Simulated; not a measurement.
**Li on W(100): change of the work function**

Aim: the work function of W(100) at several coverages of Li (hollow site), and the dipole that each adsorbate carries.

Method: plane-wave DFT, PBE, built-in PAW.

## 1. The starting structure

The cell holds 5 atoms: 5 W. Cell: a = 3.160 Å, b = 3.160 Å, c = 24.320 Å, α = 90.0°, β = 90.0°, γ = 90.0°. Vacuum lies along c.

## 2. The clean slab

The bare slab comes first, as the zero from which every change is counted. The two lowest layers are held at bulk places and the upper ones relax. The dipole correction removes the false field that a one-sided slab makes across the periodic vacuum, so each face gets a flat vacuum level of its own.

Input file input.yaml:

```yaml
crystal:
  lattice:
    - [3.16, 0.0, 0.0]
    - [0.0, 3.16, 0.0]
    - [0.0, 0.0, 24.32]
  atoms:
    - { symbol: W, position: [0.0, 0.0, 0.3700657895] }
    - { symbol: W, position: [0.5, 0.5, 0.4350328947] }
    - { symbol: W, position: [0.0, 0.0, 0.5] }
    - { symbol: W, position: [0.5, 0.5, 0.5649671053] }
    - { symbol: W, position: [0.0, 0.0, 0.6299342105] }
kpoints:
  mp_grid: { grid: [10, 10, 1] }
hamiltonian:
  xc: pbe
scf:
  occupations: { method: fermi_dirac, width: 0.1 }
  convergence: { dr2_threshold: 1.0e-08 }
efield:
  axis: 3
  dipole_correction: true
  ramp_position: 0.97
  ramp_width: 0.06
relax:
  f_tol: 0.02
  max_steps: 60
  constraints: [{ sites: [0, 1] }]
output:
  write_potential: true
  write_density: true
  volumetric_format: npy
```

Launch:

```
dft run input.yaml --threads 4 --pin off --max-ram 12288MiB --backend cpu --events-out ev --progress --plain --runs-dir out
```

Numbers of over 12 decimals in the logs are rounded to 6 here.

Output:

```text
Engine: dft, aarch64-unknown-linux-gnu
Pseudopotentials: kind: paw
Pseudopotential: W, paw, valence charge 14, recommended cutoff 420 eV (normal), W.paw
Functional definition: PBE
  parameter kappa = 0.804
  parameter beta = 0.066725
  exchange = pbe_x(kappa = kappa, mu = beta*pi^2/3)
  correlation = pbe_c(beta = beta)
Crystal: 5 atoms, lattice volume = 242.850 Å³
Basis set: ecut = 420 eV, 4785 PW (Γ), exchange–correlation on 48×48×360 points (8 copies of the dense FFT grid, shifted against one another)
Bands: 42, of which v1, the nominal top of the filled ones, is band 35 counted from 1 (34 counted from 0)
Symmetry: 8 space group operations
k-points: 21 of 100
Non-local potential: W, projectors of the file, l = 0: 3, l = 1: 2, l = 2: 2, l = 3: 1
PAW form: soft (Blöchl's): semilocal exchange-correlation on the pseudo side does not see the compensation charge
PAW one-centre angular grid: W, 590 points (default); XC on 64 Gauss nodes
Initial density: superposition of atomic densities (neutral atoms: chi_scale 0, normalization atom), corrected by the library's trained network
Initial wavefunctions: pseudopotential atomic-orbital guess
Functional: x = pbe(κ = 0.804, μ = 0.219515), c = pbe(β = 0.066725)
SCF iter   1: F=—  HF=-51918.943698 eV  |F-HF|=—  |Δ(HF+E_count)|=         —  Δρ=5.77e-3  dr2=2.38e-1  ethr=1.77e-3  p=0.000 e·Å  D=6.81e-15 V/Å  ΔV_dip=-0.00 eV  dr2_dipole=4.80e-8  V_vac-E_F(+/−)=4.36/4.36 eV  ⟨swp⟩=8.6  Hψ=4224  notcnv=0
efield: sawtooth ramp at fractional position 0.9700 (set: `efield.ramp_position`, or a place that a band, a saddle search or an elastic batch's reference lends), width 0.0600; the density the first Hamiltonian is built on has a dipole p = 0.000 e·Å; the dipole correction subtracts the counter field D = 6.81e-15 V/Å, which shifts the + side's vacuum level by -0.00 eV against the − side's; the planar-averaged density in the ramp window peaks in size at 1.3e-5 e/Å³
preconditioner: auto → LDOS  [metal: Δε(μ)=0.051 eV  Ē_g=4.216 eV  σ=0.100 eV  W_gap=0.13  n_scr=44 (ndim 8)  ℏωp=13.1 eV  f_vac=0.578  D(μ)=6.66/eV (n_scr^D=44)  β→1.0]
SCF iter   2: F=—  HF=-51918.927677 eV  |F-HF|=—  |Δ(HF+E_count)|=   1.60e-2  Δρ=4.23e-3  dr2=9.92e-2  ethr=3.40e-4  p=-0.000 e·Å  D=-4.49e-6 V/Å  ΔV_dip=0.00 eV  dr2_dipole=1.54e-7  V_vac-E_F(+/−)=4.27/4.27 eV  ⟨swp⟩=2.3  Hψ=1521  notcnv=0
SCF iter   3: F=—  HF=-51918.917963 eV  |F-HF|=—  |Δ(HF+E_count)|=   9.71e-3  Δρ=1.05e-3  dr2=7.66e-3  ethr=1.42e-4  p=-0.000 e·Å  D=-1.75e-6 V/Å  ΔV_dip=0.00 eV  dr2_dipole=1.25e-8  V_vac-E_F(+/−)=4.27/4.27 eV  ⟨swp⟩=2.0  Hψ=1340  notcnv=0
SCF iter   4: F=—  HF=-51918.918182 eV  |F-HF|=—  |Δ(HF+E_count)|=   2.18e-4  Δρ=3.29e-4  dr2=3.65e-4  ethr=1.09e-5  p=-0.000 e·Å  D=-2.82e-8 V/Å  ΔV_dip=0.00 eV  dr2_dipole=3.84e-10  V_vac-E_F(+/−)=4.25/4.25 eV  ⟨swp⟩=2.4  Hψ=1204  notcnv=0
SCF iter   5: F=—  HF=-51918.918262 eV  |F-HF|=—  |Δ(HF+E_count)|=   8.08e-5  Δρ=1.30e-4  dr2=2.94e-5  ethr=5.22e-7  p=-0.000 e·Å  D=-2.97e-7 V/Å  ΔV_dip=0.00 eV  dr2_dipole=3.48e-10  V_vac-E_F(+/−)=4.24/4.24 eV  ⟨swp⟩=3.0  Hψ=1372  notcnv=0
SCF iter   6: F=—  HF=-51918.918296 eV  |F-HF|=—  |Δ(HF+E_count)|=   3.34e-5  Δρ=4.90e-5  dr2=6.88e-6  ethr=4.21e-8  p=-0.000 e·Å  D=-2.04e-8 V/Å  ΔV_dip=0.00 eV  dr2_dipole=2.81e-12  V_vac-E_F(+/−)=4.24/4.24 eV  ⟨swp⟩=2.8  Hψ=1605  notcnv=0
SCF iter   7: F=—  HF=-51918.918591 eV  |F-HF|=—  |Δ(HF+E_count)|=   2.95e-4  Δρ=1.24e-5  dr2=3.01e-7  ethr=9.83e-9  p=0.000 e·Å  D=5.29e-8 V/Å  ΔV_dip=-0.00 eV  dr2_dipole=5.86e-12  V_vac-E_F(+/−)=4.24/4.24 eV  ⟨swp⟩=2.6  Hψ=1584  notcnv=0
SCF iter   8: F=—  HF=-51918.918592 eV  |F-HF|=—  |Δ(HF+E_count)|=   1.14e-6  Δρ=3.04e-6  dr2=3.21e-8  ethr=4.30e-10  p=0.000 e·Å  D=4.85e-8 V/Å  ΔV_dip=-0.00 eV  dr2_dipole=3.49e-14  V_vac-E_F(+/−)=4.24/4.24 eV  ⟨swp⟩=3.0  Hψ=1722  notcnv=0
SCF iter   9: F=-51918.918592 eV  HF=-51918.918592 eV  |F-HF|=9.36e-9  |Δ(HF+E_count)|=   8.29e-8  Δρ=9.99e-7  dr2=7.32e-9  ethr=1.43e-11  p=0.000 e·Å  D=6.39e-9 V/Å  ΔV_dip=-0.00 eV  dr2_dipole=2.63e-12  V_vac-E_F(+/−)=4.24/4.24 eV  ⟨swp⟩=11.3  Hψ=6762  notcnv=0
SCF 1 converged in 9 iterations: F = -51918.918592 eV  dr2 = 7.32e-9
  greatest PAW one-centre occupation: 1.000 electrons in one spin orbital (limit 2), on the W atom at site 4 (counted from 0), in its partial waves of l = 0
relax step   1: F+E_penalty+E_count = -51918.91859229 eV  Δ(F+E_penalty+E_count) = +0.000e0 eV  max|allowed force component| = 1.639e0 eV/Å  Δτ_max = 0.0000 Å  (9 SCF iters, accepted)
Initial density: handed on by an earlier stage of this run
Initial wavefunctions: those handed on with the density
SCF iter   1: F=—  HF=-51918.879997 eV  |F-HF|=—  |Δ(HF+E_count)|=         —  Δρ=1.51e-2  dr2=5.56e0  ethr=3.10e-3  p=-0.000 e·Å  D=-1.18e-7 V/Å  ΔV_dip=0.00 eV  dr2_dipole=1.66e0  V_vac-E_F(+/−)=4.29/4.29 eV  ⟨swp⟩=6.5  Hψ=2745  notcnv=0
efield: sawtooth ramp at fractional position 0.9700 (set: `efield.ramp_position`, or a place that a band, a saddle search or an elastic batch's reference lends), width 0.0600; the density the first Hamiltonian is built on has a dipole p = -0.000 e·Å; the dipole correction subtracts the counter field D = -1.18e-7 V/Å, which shifts the + side's vacuum level by +0.00 eV against the − side's; the planar-averaged density in the ramp window peaks in size at 1.6e-6 e/Å³
preconditioner: auto → LDOS  [metal: Δε(μ)=0.005 eV  Ē_g=4.376 eV  σ=0.100 eV  W_gap=0.01  n_scr=44 (ndim 8)  ℏωp=13.1 eV  f_vac=0.587  D(μ)=5.22/eV (n_scr^D=14)  β→1.0]
SCF iter   2: F=—  HF=-51918.741159 eV  |F-HF|=—  |Δ(HF+E_count)|=   1.39e-1  Δρ=5.15e-3  dr2=4.53e-1  ethr=3.10e-3  p=0.010 e·Å  D=7.19e-3 V/Å  ΔV_dip=-0.17 eV  dr2_dipole=4.88e-2  V_vac-E_F(+/−)=4.03/4.20 eV  ⟨swp⟩=2.5  Hψ=1370  notcnv=0
SCF iter   3: F=—  HF=-51918.718245 eV  |F-HF|=—  |Δ(HF+E_count)|=   2.29e-2  Δρ=2.20e-3  dr2=7.77e-2  ethr=6.46e-4  p=0.001 e·Å  D=8.05e-4 V/Å  ΔV_dip=-0.02 eV  dr2_dipole=3.64e-3  V_vac-E_F(+/−)=4.21/4.23 eV  ⟨swp⟩=2.6  Hψ=1355  notcnv=0
SCF iter   4: F=—  HF=-51918.711395 eV  |F-HF|=—  |Δ(HF+E_count)|=   6.85e-3  Δρ=4.65e-4  dr2=2.81e-3  ethr=1.11e-4  p=0.004 e·Å  D=2.81e-3 V/Å  ΔV_dip=-0.07 eV  dr2_dipole=7.59e-4  V_vac-E_F(+/−)=4.16/4.23 eV  ⟨swp⟩=2.4  Hψ=1325  notcnv=0
SCF iter   5: F=—  HF=-51918.711062 eV  |F-HF|=—  |Δ(HF+E_count)|=   3.34e-4  Δρ=1.40e-4  dr2=1.27e-4  ethr=4.02e-6  p=0.004 e·Å  D=2.99e-3 V/Å  ΔV_dip=-0.07 eV  dr2_dipole=1.78e-6  V_vac-E_F(+/−)=4.16/4.23 eV  ⟨swp⟩=2.5  Hψ=1445  notcnv=0
[...]
SCF iter   5: F=—  HF=-51919.038291 eV  |F-HF|=—  |Δ(HF+E_count)|=   1.21e-4  Δρ=1.03e-4  dr2=4.71e-5  ethr=3.83e-6  p=0.006 e·Å  D=4.72e-3 V/Å  ΔV_dip=-0.11 eV  dr2_dipole=1.69e-6  V_vac-E_F(+/−)=4.14/4.25 eV  ⟨swp⟩=2.1  Hψ=1332  notcnv=0
SCF iter   6: F=—  HF=-51919.038293 eV  |F-HF|=—  |Δ(HF+E_count)|=   1.57e-6  Δρ=3.72e-5  dr2=7.12e-6  ethr=6.73e-8  p=0.006 e·Å  D=4.64e-3 V/Å  ΔV_dip=-0.11 eV  dr2_dipole=2.85e-7  V_vac-E_F(+/−)=4.14/4.25 eV  ⟨swp⟩=2.9  Hψ=1694  notcnv=0
SCF iter   7: F=—  HF=-51919.038588 eV  |F-HF|=—  |Δ(HF+E_count)|=   2.96e-4  Δρ=1.66e-5  dr2=1.81e-6  ethr=1.02e-8  p=0.006 e·Å  D=4.57e-3 V/Å  ΔV_dip=-0.11 eV  dr2_dipole=1.37e-7  V_vac-E_F(+/−)=4.14/4.25 eV  ⟨swp⟩=2.2  Hψ=1214  notcnv=0
SCF iter   8: F=—  HF=-51919.038589 eV  |F-HF|=—  |Δ(HF+E_count)|=   2.16e-7  Δρ=4.09e-6  dr2=4.58e-8  ethr=2.59e-9  p=0.006 e·Å  D=4.55e-3 V/Å  ΔV_dip=-0.11 eV  dr2_dipole=3.86e-10  V_vac-E_F(+/−)=4.14/4.25 eV  ⟨swp⟩=2.0  Hψ=1163  notcnv=0
SCF iter   9: F=—  HF=-51919.038589 eV  |F-HF|=—  |Δ(HF+E_count)|=   8.69e-8  Δρ=1.79e-6  dr2=1.89e-8  ethr=1.43e-11  p=0.006 e·Å  D=4.55e-3 V/Å  ΔV_dip=-0.11 eV  dr2_dipole=9.83e-10  V_vac-E_F(+/−)=4.14/4.25 eV  ⟨swp⟩=12.2  Hψ=7250  notcnv=0
SCF iter  10: F=-51919.038589 eV  HF=-51919.038589 eV  |F-HF|=4.23e-9  |Δ(HF+E_count)|=   1.30e-8  Δρ=5.99e-7  dr2=1.70e-9  ethr=1.43e-11  p=0.006 e·Å  D=4.55e-3 V/Å  ΔV_dip=-0.11 eV  dr2_dipole=1.00e-10  V_vac-E_F(+/−)=4.14/4.25 eV  ⟨swp⟩=10.8  Hψ=6273  notcnv=0
SCF 3 converged in 10 iterations: F = -51919.038589 eV  dr2 = 1.70e-9
  greatest PAW one-centre occupation: 1.000 electrons in one spin orbital (limit 2), on the W atom at site 0 (counted from 0), in its partial waves of l = 0
relax step   3: F+E_penalty+E_count = -51919.03858875 eV  Δ(F+E_penalty+E_count) = -1.200e-1 eV  max|allowed force component| = 1.109e-1 eV/Å  Δτ_max = 0.0949 Å  (10 SCF iters, accepted)
SCF iter   1: F=—  HF=-51919.039369 eV  |F-HF|=—  |Δ(HF+E_count)|=         —  Δρ=7.19e-4  dr2=1.77e-2  ethr=2.06e-4  p=0.006 e·Å  D=4.55e-3 V/Å  ΔV_dip=-0.11 eV  dr2_dipole=6.02e-3  V_vac-E_F(+/−)=4.13/4.25 eV  ⟨swp⟩=1.9  Hψ=1348  notcnv=0
efield: sawtooth ramp at fractional position 0.9700 (set: `efield.ramp_position`, or a place that a band, a saddle search or an elastic batch's reference lends), width 0.0600; the density the first Hamiltonian is built on has a dipole p = 0.006 e·Å; the dipole correction subtracts the counter field D = 4.55e-3 V/Å, which shifts the + side's vacuum level by -0.11 eV against the − side's; the planar-averaged density in the ramp window peaks in size at 2.0e-6 e/Å³
preconditioner: auto → LDOS  [metal: Δε(μ)=0.027 eV  Ē_g=4.265 eV  σ=0.100 eV  W_gap=0.07  n_scr=44 (ndim 8)  ℏωp=13.1 eV  f_vac=0.582  D(μ)=6.19/eV (n_scr^D=44)  β→1.0]
SCF iter   2: F=—  HF=-51919.039121 eV  |F-HF|=—  |Δ(HF+E_count)|=   2.48e-4  Δρ=1.91e-4  dr2=2.85e-4  ethr=2.53e-5  p=0.006 e·Å  D=4.61e-3 V/Å  ΔV_dip=-0.11 eV  dr2_dipole=1.17e-5  V_vac-E_F(+/−)=4.14/4.25 eV  ⟨swp⟩=1.2  Hψ=1060  notcnv=0
SCF iter   3: F=—  HF=-51919.039084 eV  |F-HF|=—  |Δ(HF+E_count)|=   3.65e-5  Δρ=1.47e-4  dr2=2.39e-4  ethr=4.07e-7  p=0.006 e·Å  D=4.64e-3 V/Å  ΔV_dip=-0.11 eV  dr2_dipole=1.45e-6  V_vac-E_F(+/−)=4.14/4.25 eV  ⟨swp⟩=3.4  Hψ=1818  notcnv=0
SCF iter   4: F=—  HF=-51919.039064 eV  |F-HF|=—  |Δ(HF+E_count)|=   2.00e-5  Δρ=1.73e-5  dr2=1.82e-6  ethr=3.42e-7  p=0.006 e·Å  D=4.58e-3 V/Å  ΔV_dip=-0.11 eV  dr2_dipole=6.73e-8  V_vac-E_F(+/−)=4.14/4.25 eV  ⟨swp⟩=2.0  Hψ=1140  notcnv=0
SCF iter   5: F=—  HF=-51919.039341 eV  |F-HF|=—  |Δ(HF+E_count)|=   2.76e-4  Δρ=5.75e-6  dr2=1.23e-7  ethr=2.59e-9  p=0.006 e·Å  D=4.55e-3 V/Å  ΔV_dip=-0.11 eV  dr2_dipole=8.20e-9  V_vac-E_F(+/−)=4.14/4.25 eV  ⟨swp⟩=3.0  Hψ=1642  notcnv=0
SCF iter   6: F=—  HF=-51919.039341 eV  |F-HF|=—  |Δ(HF+E_count)|=   2.08e-7  Δρ=2.11e-6  dr2=5.19e-8  ethr=1.43e-11  p=0.006 e·Å  D=4.52e-3 V/Å  ΔV_dip=-0.11 eV  dr2_dipole=1.63e-8  V_vac-E_F(+/−)=4.14/4.25 eV  ⟨swp⟩=12.2  Hψ=7432  notcnv=0
SCF iter   7: F=-51919.039341 eV  HF=-51919.039341 eV  |F-HF|=8.86e-9  |Δ(HF+E_count)|=   6.29e-9  Δρ=8.71e-7  dr2=3.26e-9  ethr=1.43e-11  p=0.006 e·Å  D=4.51e-3 V/Å  ΔV_dip=-0.11 eV  dr2_dipole=1.77e-10  V_vac-E_F(+/−)=4.14/4.25 eV  ⟨swp⟩=9.3  Hψ=6768  notcnv=0
SCF 4 converged in 7 iterations: F = -51919.039341 eV  dr2 = 3.26e-9
relax step   4: F+E_penalty+E_count = -51919.03934085 eV  Δ(F+E_penalty+E_count) = -7.521e-4 eV  max|allowed force component| = 1.137e-2 eV/Å  Δτ_max = 0.0081 Å  (7 SCF iters, accepted)
NSCF: frozen V_eff on 21 k-points
the band table was solved once a step of the walk had ended and its energy, with any forces and stress, was formed, with the checks that follow a solve (4289 applications of the Hamiltonian). They found nothing against the state; the energy, forces and stress were not computed again (output.eigenvalues in the input reference)
WARN: The output density's exchange-correlation potential varies sharply where the density is thin. Do not read a vacuum level from v_tot or v_xc, or from such a field of the output density. On a cell that repeats whose density bears no net charge and no dipole along the vacuum's axis use v_es (v_loc + v_h of the components); under efield.dipole_correction with no amplitude use v_es + v_field, which holds any externa [...]
SCF converged after 7 iterations
Free energy (F): -51919.039341 eV
Harris-Foulkes:  -51919.039341 eV  (|F-HF|=8.86e-9)
Internal energy: -51918.842746 eV  (E = F + TS)
E sigma→0 (E₀):  -51918.941043 eV
Entropy (-TS):   -0.196595 eV (-39.319 meV/atom)
Fermi energy:    4.620243 eV
Dipole field:    D = 0.004493 V/Å  (p = 0.006030 e·Å, saw-weighted, corrected)
Work function:   Φ+ = 4.1402 eV   Φ− = 4.2494 eV
Levels:          The Fermi level and band energies are counted from a zero that moves with the ramp; work functions are not
--- Per-component energies (eV) ---
  E_band       = -1645.525445
  E_kinetic    = 2239.554233
  E_local      = -86120.570797  (includes V_loc(G=0)·N_el)
  E_nonlocal   = 8.038723
  E_hartree    = 42018.601418
  E_xc         = -1327.547464
  E_vxc        = -1184.523890  (∫ρ·V_xc dr)
  E_paw        = -42812.973405  (= ΣΔE_a)
  E_vpaw       = -625.236123  (= ΣTr[D̂ρ^β])
  E_aug_tail   = -0.000292  (compensation charges beyond the density's cutoff)
  E_efield     = 0.000014  (sawtooth field / dipole correction)
  E_vefield    = 0.002352  (∫n·V_field dr)
  E_ewald      = 34076.054825
  E_smearing   = -0.196595  (= −TS)
  E_closure    = 0.000000  (closes the sum)
  Σ components = -51919.039341   (vs F -51919.039341, Δ=0.00e0)
--- Forces (eV/Å), atoms counted from 1 ---
  atom   1  W      0.00000000    -0.00000000     1.20959450
  atom   2  W     -0.00000000    -0.00000000    -1.22296267
  atom   3  W      0.00000000     0.00000000     0.00014571
  atom   4  W      0.00000000    -0.00000000     0.01137142
  atom   5  W      0.00000000    -0.00000000     0.00182161
  max |Σ_I F_I| component: 2.94e-5 eV/Å
--- Band table (eV; the first three rows and the last of 21) ---
  k-point 0: bands = [... 31 lower, 3.9705, 3.9705, 4.2691, 4.4037, 4.5664, 4.7148, 4.7280, 4.7280, ... 3 higher]
  k-point 1: bands = [... 31 lower, 3.9594, 4.0699, 4.0781, 4.2619, 4.4865, 4.7449, 5.3699, 5.3799, ... 3 higher]
  k-point 2: bands = [... 31 lower, 3.7211, 3.7457, 3.8845, 3.9815, 5.0012, 5.2755, 5.4385, 5.6903, ... 3 higher]
  k-point 20: bands = [... 31 lower, 3.6825, 3.6825, 6.3997, 6.3997, 6.4530, 6.5928, 7.0133, 7.0133, ... 3 higher]
--- Relaxed structure (4 steps of the walk, 3 accepted, 0 SCFs on fresh bases) ---
  F+E_penalty+E_count = -51919.03934085 eV   max|allowed force component| = 1.137e-2 eV/Å
  atoms:
    - { symbol: W, position: [0.0, 0.0, 0.3700657895] }
    - { symbol: W, position: [0.500000, 0.500000, 0.435033] }
    - { symbol: W, position: [-1.881749432183087e-19, 0, 0.499874] }
    - { symbol: W, position: [0.500000, 0.500000, 0.567443] }
    - { symbol: W, position: [-5.786327798059582e-18, 0, 0.626065] }
```

Run time: 22 s. Hardware: 4 threads of Arm Neoverse V2, shared host; peak memory 0.62 GiB; 84 s of CPU time.

Relaxation path:

```csv
step,energy less that of the first step (eV),largest force component (eV/Å)
1,0.0000,1.6387
2,0.2072,2.8808
3,-0.1200,0.1109
4,-0.1207,0.0114
```

Relaxation step 2 was tried and not accepted.

The run keeps the 8 symmetry operations that it works with, so distortions that break them were not tested.

The atoms that moved most (Å):

```csv
atom,dx,dy,dz,length
W5,0.000,0.000,-0.094,0.094
W4,0.000,0.000,0.060,0.060
```

Final coordinates:

```xyz
5
Lattice="3.1600 0.0000 0.0000 0.0000 3.1600 0.0000 0.0000 0.0000 24.3200" Properties=species:S:1:pos:R:3
W     0.0000    0.0000    9.0000
W     1.5800    1.5800   10.5800
W     0.0000    0.0000   12.1569
W     1.5800    1.5800   13.8002
W     0.0000    0.0000   15.2259
```

Numbers from this step:

```yaml
energy_at_zero_smearing: -51918.9410 eV
work_function_upper_face: 4.140 eV
work_function_lower_face: 4.249 eV
dipole_along_the_normal: 0.006030 e·Å
step_between_the_vacuum_levels: -0.1093 eV
```

Running mean over 1.58 Å of the planar mean; the ramp of the sawtooth is left out. The electron's electrostatic potential energy less the Fermi level by z:

```csv
z (Å),electron's electrostatic potential energy less the Fermi level (eV)
3.0,4.25
3.5,4.25
4.0,4.25
4.5,4.25
5.0,4.24
5.5,4.22
6.0,4.16
6.5,3.97
7.0,3.41
7.5,1.69
8.0,-2.57
8.5,-7.98
9.0,-11.3
9.5,-12.1
10.0,-12.3
10.5,-12.5
11.0,-12.7
11.5,-12.7
12.0,-12.6
12.5,-12.2
13.0,-12.0
13.5,-12.4
14.0,-13.4
14.5,-13.9
15.0,-13.0
15.5,-10.1
16.0,-5.09
16.5,0.0723
17.0,2.80
17.5,3.69
18.0,3.99
18.5,4.09
19.0,4.12
19.5,4.13
20.0,4.14
20.5,4.14
21.0,4.14
```

The relaxation took 4 steps and lowered the energy by 0.12 eV; the largest force on the free atoms ends at 0.011 eV/Å.

The work function of the upper face is 4.14 eV.

[end of part 1 of 5]

[Logs are printed without paths, hosts, clocks, repeated set-up lines and the standing remarks that a program may print on its own settings, such as how far it seeks lower states.]

[Hosts, paths, dates, database ids (printed as entryN), source tags and the programs' standing remarks are cut or masked in the printed files.]

[Maps of the electrostatic potential energy from the program leave out the sawtooth potential of an applied field or a dipole correction, so their vacuum need not be flat; planar profiles and work functions include it.]
